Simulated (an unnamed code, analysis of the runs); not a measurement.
# Scatterers in a linear Os chain, part 2 of 2

Which defect blocks the current most, and in which spin?

unnamed code; DFT PBE, plane waves, PAW; relaxation of a chain's period (the session's first sound run).

So far, transmission at the energy nearest the Fermi level, one spin: step 5 (transmission, defect one Os replaced by Bi) 2.72.

**6. Conductance and thermopower from T(E)**

This step: Landauer integrals over the computed T(E), interpolated linearly between its energies (analysis of the runs above).

Conductance and thermopower are moments of T(E) over the thermal window; sliding the window along E stands for a gate that leaves T(E) rigid.

This step gave:

* conductance at 300 K, interpolated from T(E): 2.719 G₀
* thermopower at 300 K: 1.405 μV/K
* Lorenz number over L0: 0.9965

T(E) held rigid; rough near sharp steps of T(E). The conductance at 300 K by shift of the leads' level:

shift of the leads' level (eV), conductance at 300 K (G₀) and a bar from the least value:
```
    -1.65       1.72 ##
    -1.55       1.78 ###
    -1.40       1.89 ######
    -1.30       1.97 ########
    -1.20       2.06 ###########
    -1.10       2.15 #############
    -0.95       2.30 #################
    -0.85       2.40 ####################
    -0.75       2.50 #######################
    -0.65       2.59 #########################
    -0.50       2.70 ############################
    -0.40       2.75 #############################
    -0.30       2.77 ##############################
    -0.15       2.77 ##############################
    -0.05       2.74 #############################
     0.05       2.69 ############################
     0.15       2.62 ##########################
     0.30       2.48 ######################
     0.40       2.37 ###################
     0.50       2.27 ################
     0.65       2.10 ############
     0.75       2.00 #########
     0.85       1.92 #######
     0.95       1.84 #####
     1.10       1.75 ##
     1.20       1.71 #
     1.30       1.70 #
     1.40       1.73 ##
     1.55       1.69 #
     1.65       1.66
```

T(E) held rigid; rough near sharp steps of T(E). The thermopower at 300 K by shift of the leads' level:

```csv
shift of the leads' level (eV),thermopower at 300 K (μV/K)
-1.65,-2.55
-1.55,-2.65
-1.40,-2.91
-1.30,-3.11
-1.20,-3.27
-1.10,-3.35
-0.95,-3.26
-0.85,-3.05
-0.75,-2.73
-0.65,-2.32
-0.50,-1.58
-0.40,-1.03
-0.30,-0.444
-0.15,0.474
-0.05,1.10
0.05,1.71
0.15,2.28
0.30,2.98
0.40,3.33
0.50,3.54
0.65,3.59
0.75,3.46
0.85,3.20
0.95,2.82
1.10,1.98
1.20,1.12
1.30,-0.292
1.40,-1.13
1.55,1.61
1.65,0.745
```

The two levels move by half the bias each and T(E) is held rigid. The current from the zero-bias T(E) by bias:

```csv
bias (V),current from the zero-bias T(E) (μA)
0.000,0
0.100,21.1
0.200,42.1
0.300,63.0
0.400,83.8
0.500,104
0.600,125
0.700,145
0.800,165
0.900,185
1.000,204
1.100,223
1.200,242
1.300,260
1.400,278
1.500,296
1.600,313
1.700,330
1.800,347
1.900,363
2.000,379
```

By hand, Mott's formula: S = −(π²k²T/3e) d ln T/dE, and π²k²T/3e = 7.33 μV/K × eV at 300 K. The computed T is 2.76 at -0.075 eV and 2.68 at +0.065 eV, so d ln T/dE ≈ -0.189 per eV and S ≈ 1.38 μV/K, against 1.41 from the integrals.

The thermopower is 1.41 μV/K. The Lorenz ratio is 1.00, where the Wiedemann-Franz law gives 1. Moving the level by up to 0.1 eV either way gives 0.79 to 2.0 μV/K.

**7. The open system, defect one atom moved sideways, not relaxed**

This step: DFT PBE, plane waves, PAW; transmission of a junction in a chain (unnamed code).

System of this step: linear Os chain, one atom moved sideways, not relaxed. The cell holds 12 atoms: 12 Os. Cell: a = 7.500 Å, b = 7.500 Å, c = 26.918 Å, α = 90.0°, β = 90.0°, γ = 90.0°. Regions: held atoms, 8 atoms (8 Os); free atoms, 4 atoms (4 Os). Vacuum lies along a and b. The structure's axis is c.

The transmission is computed for this geometry in the same way.

input.yaml reads:

```yaml
crystal:
  lattice:
    - [7.5, 0.0, 0.0]
    - [0.0, 7.5, 0.0]
    - [0.0, 0.0, 26.9181297762]
  atoms:
    - { symbol: Os, position: [0.5, 0.5, 0.0] }
    - { symbol: Os, position: [0.5, 0.5, 0.083333333] }
    - { symbol: Os, position: [0.5, 0.5, 0.166666667] }
    - { symbol: Os, position: [0.5, 0.5, 0.25] }
    - { symbol: Os, position: [0.5, 0.5, 0.333333333] }
    - { symbol: Os, position: [0.5, 0.5, 0.416666667] }
    - { symbol: Os, position: [0.553333333, 0.5, 0.5] }
    - { symbol: Os, position: [0.5, 0.5, 0.583333333] }
    - { symbol: Os, position: [0.5, 0.5, 0.666666667] }
    - { symbol: Os, position: [0.5, 0.5, 0.75] }
    - { symbol: Os, position: [0.5, 0.5, 0.833333333] }
    - { symbol: Os, position: [0.5, 0.5, 0.916666667] }
kpoints:
  mp_grid: { grid: [1, 1, 5] }
scf:
  occupations: { method: fermi_dirac, width: 0.05 }
hamiltonian:
  xc: pbe
output:
  transmission:
    e_range: [-2, 2]
    de: 0.035
    kmesh: [1, 1]
    reduced_basis: true
    leads: [[11, 0]]
  dos: { projected: true, e_range: [-4, 3] }
  write_potential: true
  write_density: true
  volumetric_format: npy
```

The run is started by

```console
$ dft run input.yaml --threads 4 --pin off --max-ram 8192MiB --backend cpu --events-out ev --progress --plain --runs-dir out
```

Run time: 36 s. Hardware: 4 threads of Intel Xeon Platinum 8488C (Sapphire Rapids), shared host; peak memory 2.4 GiB; 2.2 min of CPU time.

This step gave:

| Quantity | Value |
| --- | --- |
| energy at zero smearing | -136555.1774 eV |
| transmission at the energy nearest the Fermi level, one spin | 5.781 |
| step of the lead's Hamiltonian | 3.1 meV |
| conductance of the junction | 5.773 G₀ |

Table of transmission, one spin by energy, zero at the Fermi level:

energy (eV), transmission, one spin and a bar from the least value:
```
    -2.00       3.87 ############
    -1.90       3.91 ############
    -1.79       3.95 ############
    -1.69       3.96 ############
    -1.58       3.98 #############
    -1.48       4.30 ###############
    -1.37       4.94 #####################
    -1.23       5.37 #########################
    -1.12       5.62 ###########################
    -1.02       5.80 #############################
    -0.92       5.89 #############################
    -0.81       5.95 ##############################
    -0.70       5.96 ##############################
    -0.67       5.96 ##############################
    -0.60       5.96 ##############################
    -0.49       5.94 ##############################
    -0.39       5.92 ##############################
    -0.28       5.89 #############################
    -0.18       5.86 #############################
    -0.07       5.82 #############################
    -0.01       5.78 ############################
     0.07       5.72 ############################
     0.17       5.57 ###########################
     0.28       5.30 ########################
     0.38       4.74 ###################
     0.48       3.64 ##########
     0.59       3.78 ###########
     0.69       3.81 ###########
     0.73       3.81 ###########
     0.80       3.81 ###########
     0.91       3.79 ###########
     1.01       3.75 ###########
     1.11       3.70 ##########
     1.22       3.61 #########
     1.36       3.37 #######
     1.47       2.54 
     1.57       2.74 ##
     1.68       2.79 ##
     1.78       2.81 ##
     1.89       2.84 ###
     1.99       2.85 ###
```

Table of open channels of the lead, one spin by energy, zero at the Fermi level:

```csv
energy (eV),"open channels of the lead, one spin"
-2.000,4
-1.895,4
-1.790,4
-1.685,4
-1.615,4
-1.510,5
-1.405,6
-1.300,6
-1.195,6
-1.090,6
-0.985,6
-0.915,6
-0.810,6
-0.705,6
-0.600,6
-0.495,6
-0.390,6
-0.285,6
-0.215,6
-0.110,6
-0.005,6
0.100,6
0.205,6
0.310,6
0.415,6
0.485,4
0.590,4
0.695,4
0.800,4
0.905,4
1.010,4
1.115,4
1.185,4
1.290,4
1.395,4
1.500,3
1.605,3
1.710,3
1.815,3
1.885,3
```

Projected DOS an atom over height of the atomic layer and energy from the Fermi level. Layers: Os Os Os Os Os Os Os Os Os Os Os Os (hydrogen named only where alone); broadened by a Gaussian of 0.15 eV, since few k-points sample the long cell.

Ten even steps from '0' (0.47 states/eV) to '9' (3.79 states/eV), each cell a mean:
```
211111111111
111111111111
110111111101
233223332233
677766566777
666666566666
555555655555
545545554554
454545654545
555556765555
677677777677
988997679988
555543334555
222222222222
232333333323
222221212222
000000100000
000000100000
000000100000
011001110011
110011111001
210022122001
```
Columns: height of the atomic layer (Å) from 0 to 24.7; rows upwards: energy from the Fermi level (eV) from -3.98 to 1.47.

The conductance is 5.77 G₀, with 6 channels a spin open in the lead. The lead's Hamiltonian steps by 3.1 meV, which the program lets pass, though it counts in the error estimate.

**8. Landauer integrals**

This step: Landauer integrals over the computed T(E), interpolated linearly between its energies (analysis of the runs above).

Numbers from this step:

```
conductance at 300 K, interpolated from T(E) : 5.772 G₀
thermopower at 300 K                         : 0.9905 μV/K
Lorenz number over L0                        : 0.9968
```

T(E) held rigid; rough near sharp steps of T(E). The conductance at 300 K by shift of the leads' level:

```csv
shift of the leads' level (eV),conductance at 300 K (G₀)
-1.65,3.97
-1.55,4.03
-1.40,4.77
-1.30,5.17
-1.20,5.44
-1.10,5.66
-0.95,5.86
-0.85,5.93
-0.75,5.96
-0.65,5.96
-0.50,5.94
-0.40,5.92
-0.30,5.90
-0.15,5.85
-0.05,5.81
0.05,5.73
0.15,5.59
0.30,5.16
0.40,4.39
0.50,3.71
0.65,3.80
0.75,3.81
0.85,3.80
0.95,3.77
1.10,3.70
1.20,3.62
1.30,3.48
1.40,3.16
1.55,2.72
1.65,2.78
```

T(E) held rigid; rough near sharp steps of T(E). Thermopower at 300 K against shift of the leads' level:

```csv
shift of the leads' level (eV),thermopower at 300 K (μV/K)
-1.6,-1.06
-1.4,-7.82
-1.2,-3.33
-1.0,-1.48
-0.8,-0.334
-0.6,0.115
-0.4,0.285
-0.2,0.395
0.0,0.990
0.2,3.22
0.4,17.1
0.6,-0.991
0.8,0.221
1.0,0.795
1.2,2.07
1.4,11.3
1.6,-1.32
```

The two levels move by half the bias each and T(E) is held rigid. The current from the zero-bias T(E) by bias:

```csv
bias (V),current from the zero-bias T(E) (μA)
0.000,0
0.100,44.7
0.200,89.3
0.300,134
0.400,178
0.500,222
0.600,265
0.700,307
0.800,348
0.900,387
1.000,425
1.100,462
1.200,500
1.300,538
1.400,575
1.500,613
1.600,651
1.700,689
1.800,726
1.900,764
2.000,801
```

The thermopower is 0.990 μV/K. The Lorenz ratio is 1.00, where the Wiedemann-Franz law gives 1. Moving the level by up to 0.1 eV either way gives 0.59 to 1.7 μV/K.

**9. A varied input**

This step: DFT PBE, plane waves, PAW; transmission of a junction in a chain; changed: hamiltonian.pseudopotentials = {"kind": "paw", "source": "jth"}, scf.occupations.width = null, scf.occupations.method = "tetrahedron_uncorrected", kpoints.mp_grid.shift = [0.0, 0.0, 0.5] (unnamed code).

System of this step: linear Os chain, one Os replaced by Bi. The cell holds 12 atoms: 11 Os and 1 Bi. Its edges and angles: a = 7.500 Å, b = 7.500 Å, c = 26.990 Å, α = 90.0°, β = 90.0°, γ = 90.0°. Regions: held atoms, 7 atoms (7 Os); free atoms, 5 atoms (4 Os and 1 Bi). Vacuum lies along a and b. The structure's axis is c.

The atoms of the transmission run (one Os replaced by Bi) are kept and the input is varied, to see whether the result depends on it. The ELF is not written this time.

input.yaml reads:

```yaml
crystal:
  lattice:
    - [7.5, 0.0, 0.0]
    - [0.0, 7.5, 0.0]
    - [0.0, 0.0, 26.9901297762]
  atoms:
    - { symbol: Os, position: [0.5, 0.5, 0.0] }
    - { symbol: Os, position: [0.5, 0.5, 0.08311103] }
    - { symbol: Os, position: [0.5, 0.5, 0.16622206] }
    - { symbol: Os, position: [0.5, 0.5, 0.24933309] }
    - { symbol: Os, position: [0.5, 0.5, 0.3292672747] }
    - { symbol: Os, position: [0.5, 0.5, 0.4081804294] }
    - { symbol: Bi, position: [0.5, 0.5, 0.5] }
    - { symbol: Os, position: [0.5, 0.5, 0.5918195706] }
    - { symbol: Os, position: [0.5, 0.5, 0.6707327253] }
    - { symbol: Os, position: [0.5, 0.5, 0.75066691] }
    - { symbol: Os, position: [0.5, 0.5, 0.83377794] }
    - { symbol: Os, position: [0.5, 0.5, 0.91688897] }
kpoints:
  mp_grid: { grid: [1, 1, 5], shift: [0.0, 0.0, 0.5] }
scf:
  occupations: { method: tetrahedron_uncorrected }
hamiltonian:
  xc: pbe
  pseudopotentials: { kind: paw, source: jth }
output:
  transmission:
    e_range: [-2, 2]
    de: 0.035
    kmesh: [1, 1]
    reduced_basis: true
    leads: [[11, 0]]
  dos: { projected: true, e_range: [-4, 3] }
  write_potential: true
  write_density: true
  volumetric_format: npy
```

Elapsed: 1.5 s, on 4 threads; peak memory 0.82 GiB.

The program refused the input before any cycle.

The program's message: “Error: memory limit exceeded: the `transmission` phase of `transmission` needs 18.30 GiB against the run's memory maximum of 8.00 GiB; largest carriers: transmission 16.26 GiB, source scf tables 0.89 …”

**10. Results**

| Quantity | Value |
| --- | --- |
| conductance of the perfect wire | 6.00 G₀ |
| conductance, one Os replaced by Bi | 2.72 G₀ |
| thermopower, one Os replaced by Bi | 1.41 μV/K |
| conductance, one atom moved sideways, not relaxed | 5.77 G₀ |
| thermopower, one atom moved sideways, not relaxed | 0.990 μV/K |

What this shows: The lowest conductance comes with one Os replaced by Bi (2.72 G₀) and the highest with one atom moved sideways, not relaxed (5.77 G₀). With one Os replaced by Bi, 45 % of the conductance of that run's own lead (6.00 G₀) is left. With one atom moved sideways, not relaxed, 96 % of the conductance of that run's own lead (6.00 G₀) is left, so it scatters little at the Fermi level. Transport is coherent and elastic here: the atoms are frozen, so scattering by vibrations plays no part. The free region is short: held atoms still bear up to 1.5 eV/Å after a relaxation. Spin-orbit coupling is left out, which matters for the bands of heavy atoms. A junction with open d shells ran without spin, and none was tried there; atoms at the junction may want a moment. A cell with an odd number of electrons ran without spin; a level of the scatterer near the Fermi level could split if spin were allowed. The lead's cell of one atom keeps the chain straight and evenly spaced; a zigzag or dimerised form may lie lower.

[Logs are printed without paths, hosts, clocks, repeated set-up lines and the standing remarks that a program may print on its own settings, such as how far it seeks lower states.]

[Hosts, paths, dates, database ids (printed as entryN), source tags and the programs' standing remarks are cut or masked in the printed files.]
